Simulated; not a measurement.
# NaGeF3 (model cell, started as cubic perovskite with Ge in the octahedra): phonon inputs changed

Wanted: the effect of changed and faulty phonon settings on NaGeF3 (model cell, started as cubic perovskite with Ge in the octahedra).

Main program and level: unnamed code; DFT PBEsol, scalar-relativistic, plane waves, PAW; PAW set soft_1.

This is a report of a sequence of runs, with most program output left out.

The structure was built from a prototype and need not be the compound's stable phase.

## 1. Starting point

It takes space group Pm-3m (No. 221, cubic). The conventional cell has a = 4.341 Å, b = 4.341 Å, c = 4.341 Å, α = 90.00°, β = 90.00°, γ = 90.00°. Nearest to Na lie 12 F at 3.07 Å. Ge has 6 F at 2.17 Å nearest. Nearest to F lie 2 Ge at 2.17 Å. Farther neighbours and most contacts between anions are not listed.

## 2. Modes at Γ

The cell comes from relaxations at this level that are not shown. The zone centre comes first: it holds the modes that light can see, as far as symmetry allows. The response to a homogeneous field gives the Born charges and the dielectric tensor.

Contents of input.yaml:

```yaml
crystal:
  lattice:
    - [4.3407137908, 0.0, 0.0]
    - [0.0, 4.3407137908, 0.0]
    - [0.0, 0.0, 4.3407137908]
  atoms:
    - { symbol: Na, position: [0.0, 0.0, 0.0] }
    - { symbol: Ge, position: [0.5, 0.5, 0.5] }
    - { symbol: F, position: [0.5, 0.5, 0.0] }
    - { symbol: F, position: [0.5, 0.0, 0.5] }
    - { symbol: F, position: [0.0, 0.5, 0.5] }
kpoints:
  mp_grid: { grid: [12, 12, 12] }
hamiltonian:
  xc: pbesol
  pseudopotentials: { kind: paw, paw: { folder: soft_1 }, xc_functional: pbe }
scf:
  occupations: { method: fixed }
output:
  eigenvalues: true
phonons:
  method: dfpt
  dielectric: true
  rigid_motions: translations
```

The run is started by

```bash
$ dft run input.yaml --threads 8 --pin off --max-ram 16384MiB --backend cpu --events-out ev --progress --plain --runs-dir out
```

Wall time 1.9 min (8 threads of Arm Neoverse V1, shared host); peak memory 4.3 GiB.

Numbers from this step:

```
gap on the k-mesh                                       : 1.303 eV
volume per atom                                         : 16.36 Å³
sum-rule residual before enforcement                    : 2.86e-4 eV/Å²
miss of the charge sum rule                             : 0.001338 e
estimated error of the dielectric tensor                : 0.009423
estimated error of the Born charges                     : 0.02052 e
point group                                             : m-3m
highest optical mode at the zone centre (no LO-TO term) : 144.9 cm⁻¹
lowest optical zone-centre mode                         : -237.6 cm⁻¹
mean high-frequency dielectric constant                 : 3.662
largest Born charge (third of the trace)                : 3.677 e
top of the zone-centre spectrum with the field          : 391.5 cm⁻¹
```

Without the LO-TO term. Patterns of degenerate modes are one choice out of their space. Modes at Γ, with each element's share of the kinetic energy (negative means imaginary):

```csv
mode,frequency (cm⁻¹),symmetry,Na %,Ge %,F %
1,-237.6,T1u,0,5,95
2,-237.6,T1u,0,5,95
3,-237.6,T1u,0,5,95
4,-112.7,T1u,69,0,31
5,-112.7,T1u,69,0,31
6,-112.7,T1u,69,0,31
7,-56.8,T2u,0,0,100
8,-56.8,T2u,0,0,100
9,-56.8,T2u,0,0,100
10,0.0,acoustic,15,48,37
11,0.0,acoustic,15,48,37
12,0.0,acoustic,15,48,37
13,144.9,T1u,15,47,37
14,144.9,T1u,15,47,37
15,144.9,T1u,15,47,37
```

Displacements in mode 2 (-237.6 cm⁻¹), the largest set to 1:
```
Na1  0.06  0.00  0.00
Ge2 -0.13  0.00  0.00
F3  -0.29  0.00  0.00
F4  -0.29  0.00  0.00
F5   1.00  0.00  0.00
```

Displacements in mode 7 (-56.8 cm⁻¹), the largest set to 1:
```
Na1  0.00  0.00  0.00
Ge2  0.00  0.00  0.00
F3   0.15 -0.25  0.00
F4  -0.15  0.00 -1.00
F5   0.00  0.25  1.00
```

Before it was imposed, the acoustic sum rule was missed by 2.9e-4 eV/Å² and the charge sum rule by 0.0013 e. Small misses are needed for a sound result but don't prove that mesh and cutoff are converged. The lowest optical mode is imaginary, 237.6i cm⁻¹, so the energy falls along it.

## 3. The dispersion

Stability and thermal properties need the whole zone. Linear response on a 2×2×2 q mesh gives force constants as far as a supercell of that size would, and the tensors from the zone-centre run are typed in so that the long-range dipole term is interpolated apart.

input.yaml, the sections that differ from step 2:

```yaml
phonons:
  method: dfpt
  qmesh: [2, 2, 2]
  temperatures: { t_max: 1000, t_step: 50 }
  qpath:
    path:
      - [[0.0, 0.0, 0.0], [0.0, 0.5, 0.0], [0.5, 0.5, 0.0], [0.0, 0.0, 0.0], [0.5, 0.5, 0.5], [0.0, 0.5, 0.0]]
      - [[0.5, 0.5, 0.5], [0.5, 0.5, 0.0]]
    npoints: 10
  non_analytic_term:
    high_frequency_dielectric_tensor: [[3.6621, 0.0, 0.0], [0.0, 3.6621, 0.0], [0.0, 0.0, 3.6621]]
    born_effective_charges:
      - { species: Na, tensor: [[1.2203, 0.0, 0.0], [0.0, 1.2203, 0.0], [0.0, 0.0, 1.2203]] }
      - { species: Ge, tensor: [[3.677, 0.0, 0.0], [0.0, 3.677, 0.0], [0.0, 0.0, 3.677]] }
      - { species: F, tensor: [[-0.4161, 0.0, 0.0], [0.0, -0.4161, 0.0], [0.0, 0.0, -4.0652]] }
      - { species: F, tensor: [[-0.4161, 0.0, 0.0], [0.0, -4.0652, 0.0], [0.0, 0.0, -0.4161]] }
      - { species: F, tensor: [[-4.0652, 0.0, 0.0], [0.0, -0.4161, 0.0], [0.0, 0.0, -0.4161]] }
    source: "zone-centre run at this cell"
# crystal, kpoints, hamiltonian, scf, output: as in step 2
```

Wall time 3.2 min (8 threads); peak memory 1.9 GiB; 24 min of CPU time.

This step gave:

| Property | Result |
| --- | --- |
| sum-rule residual before enforcement | 2.84e-4 eV/Å² |
| lowest frequency on the path | -237.6 cm⁻¹ |
| highest frequency on the path or at a solved wavevector | 418.4 cm⁻¹ |
| lowest mode on the q mesh (acoustic modes at Γ apart) | -237.6 cm⁻¹ |

Frequencies (cm⁻¹) solved at each irreducible wavevector; negative means imaginary. Frequencies by wavevector, by row:

```csv
q in reciprocal lattice units,star,mode 1,mode 2,mode 3,mode 4,mode 13,mode 14,mode 15
0 0 0,1,-237.6,-237.6,-237.6,-112.7,144.9,144.9,144.9
0 0 -0.5,3,-225.9,-225.9,-108.1,-108.1,112.6,255,395.2
0 -0.5 -0.5,3,-213.6,-123.1,-116,-116,245.7,297.6,408.5
-0.5 -0.5 -0.5,1,-123.7,-123.7,-123.7,-111.3,297.2,297.2,418.4
```

Symmetry leaves 4 wavevectors to solve. The lowest mode among them, the acoustic zeros apart, lies at Γ and is imaginary, 237.6i cm⁻¹, so the energy falls along it.

## 4. Test: Raman by displacements

The change under test: Raman by displacements. Against the base run the input also has its own field response in place of the typed tensors and a cap on SCF iterations.

This step: DFT PBEsol, scalar-relativistic, plane waves, PAW.

input.yaml, the sections that differ from step 3:

```yaml
scf:
  occupations: { method: fixed }
  max_iter: 90
phonons:
  method: fd
  dielectric: true
  rigid_motions: translations
  supercell: [1, 1, 1]
  raman: true
# crystal, kpoints, hamiltonian, output: as in step 3
```

Wall time 0.03 s (8 threads); peak memory 0.032 GiB.

The program refused the input before any cycle.

The program's message: “Error: invalid value for `phonons.raman`: set with method: fd — Raman tensors are formed of the response to a field inside a basis, which finite displacements do not solve; remove raman or use method: …”

The fault put into the input: Raman tensors asked of finite displacements.

## 5. Test: Gaussian smearing 0.3 eV

The change under test: Gaussian smearing 0.3 eV. Smearing changes how the states near the Fermi level or the gap screen a displacement. Against the base run the input also has no typed dielectric and Born tensors.

This step: DFT PBEsol, scalar-relativistic, plane waves, PAW; PAW set soft_1.

input.yaml, the sections that differ from step 4:

```yaml
scf:
  occupations: { method: gaussian, width: 0.3 }
phonons:
  method: dfpt
  qmesh: [2, 2, 2]
  temperatures: { t_max: 1000, t_step: 50 }
  qpath:
    path:
      - [[0.0, 0.0, 0.0], [0.0, 0.5, 0.0], [0.5, 0.5, 0.0], [0.0, 0.0, 0.0], [0.5, 0.5, 0.5], [0.0, 0.5, 0.0]]
      - [[0.5, 0.5, 0.5], [0.5, 0.5, 0.0]]
    npoints: 10
# crystal, kpoints, hamiltonian, output: as in step 4
```

The job ended after 4.1 min (8 threads; peak memory 2 GiB; 32 min of CPU time).

This step gave:

- sum-rule residual before enforcement: 2.33e-4 eV/Å²
- miss of the charge sum rule: 0.001410 e
- estimated error of the dielectric tensor: 0.009451
- estimated error of the Born charges: 0.02055 e

Frequencies (cm⁻¹) solved at each irreducible wavevector; negative means imaginary. Frequencies by wavevector, by row:

| q in reciprocal lattice units | star | mode 1 | mode 2 | mode 3 | mode 4 | mode 13 | mode 14 | mode 15 |
| --- | --- | --- | --- | --- | --- | --- | --- | --- |
| 0 0 0 | 1 | -237.6 | -237.6 | -237.6 | -112.7 | 144.9 | 144.9 | 144.9 |
| 0 0 -0.5 | 3 | -225.9 | -225.9 | -108.1 | -108.1 | 112.6 | 255 | 395.2 |
| 0 -0.5 -0.5 | 3 | -213.6 | -123.1 | -116 | -116 | 245.7 | 297.6 | 408.5 |
| -0.5 -0.5 -0.5 | 1 | -123.7 | -123.7 | -123.7 | -111.3 | 297.2 | 297.2 | 418.4 |

Without the LO-TO term. Patterns of degenerate modes are one choice out of their space. The modes at Γ (shares of kinetic energy by element, %) (negative means imaginary):

(Unchanged from step 2.)

With Gaussian smearing 0.3 eV the modes on the same q mesh, paired by rank, move by less than 0.1 cm⁻¹.

## 6. Summary of results

- highest optical mode at the zone centre (no LO-TO term), base: 145 cm⁻¹
- lowest optical zone-centre mode, base: -238 cm⁻¹
- highest optical mode at the zone centre (no LO-TO term), Gaussian smearing 0.3 eV: 145 cm⁻¹
- lowest optical zone-centre mode, Gaussian smearing 0.3 eV: -238 cm⁻¹

In words: With Raman by displacements the run was refused at the start: Raman tensors asked of finite displacements. With Gaussian smearing 0.3 eV the modes on the same q mesh, paired by rank, move by less than 0.1 cm⁻¹. The base run itself has imaginary modes: it ran to its end, but the structure is not a minimum. The q mesh stands for a supercell only 8.7 Å across, so branches between the solved wavevectors are rough. The PAW files were made for PBE and serve the other functionals too. The starting cell was built on a prototype and not taken from a measurement, so the phase need not exist. These are harmonic frequencies at zero temperature: anharmonic shifts, linewidths and thermal expansion are left out.

[Logs are printed without paths, hosts, clocks, repeated set-up lines and the standing remarks that a program may print on its own settings, such as how far it seeks lower states.]

[Hosts, paths, dates, database ids (printed as entryN), source tags and the programs' standing remarks are cut or masked in the printed files.]
